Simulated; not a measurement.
Records of electronic-structure calculations.

## Surface bands of Ti(0001), 15 layers

The cell holds 15 atoms: 15 Ti. Cell: a = 2.950 Å, b = 2.950 Å, c = 50.792 Å, α = 90.0°, β = 90.0°, γ = 60.0°. Vacuum lies along c.

```yaml
method: plane-wave DFT, PBE, built-in PAW
program: unnamed code
settings_of_one_run: cutoff 420 eV, 18×18×1 k-mesh, Fermi-Dirac occupations, smearing width 0.05 eV, surface Ti(0001), 15 layers
cost: 3 runs, 15 min in all on 4 threads of Arm Neoverse V1, shared host (the runs of this entry)
notes: The program’s warnings: xc potential rough in thin density. The in-plane lattice is held at a typed value, so part of the relaxation answers the strain against the functional’s own lattice constant. Image-potential states are missing at this level, since the potential falls off too fast in the vacuum.
work_function: 4.39 eV
surface_weighted_level_nearest_the_fermi_level_at_the_zone_centre: -0.213 eV
surface_weighted_level_nearest_the_fermi_level_at_k: 0.107 eV
surface_weighted_level_nearest_the_fermi_level_at_m: 0.298 eV
```

11 levels at the symmetry points, from 3 eV under the Fermi level to 0.5 eV over it, pass the bound for weight on the outer layers; the nearest lies at +0.11 eV at K. Levels are listed where the outer two layers of both faces together hold 0.3 more of the projected weight than an even spread would give them (0.9 at most); these levels are without spin-orbit coupling; free-electron-like surface states are only partly caught by such projections, and levels that are merely confined by the slab can pass too.

[Logs are printed without paths, hosts, clocks, repeated set-up lines and the standing remarks that a program may print on its own settings, such as how far it seeks lower states.]

[Hosts, paths, dates, database ids (printed as entryN), source tags and the programs' standing remarks are cut or masked in the printed files.]

[Maps of the electrostatic potential energy from the program leave out the sawtooth potential of an applied field or a dipole correction, so their vacuum need not be flat; planar profiles and work functions include it.]
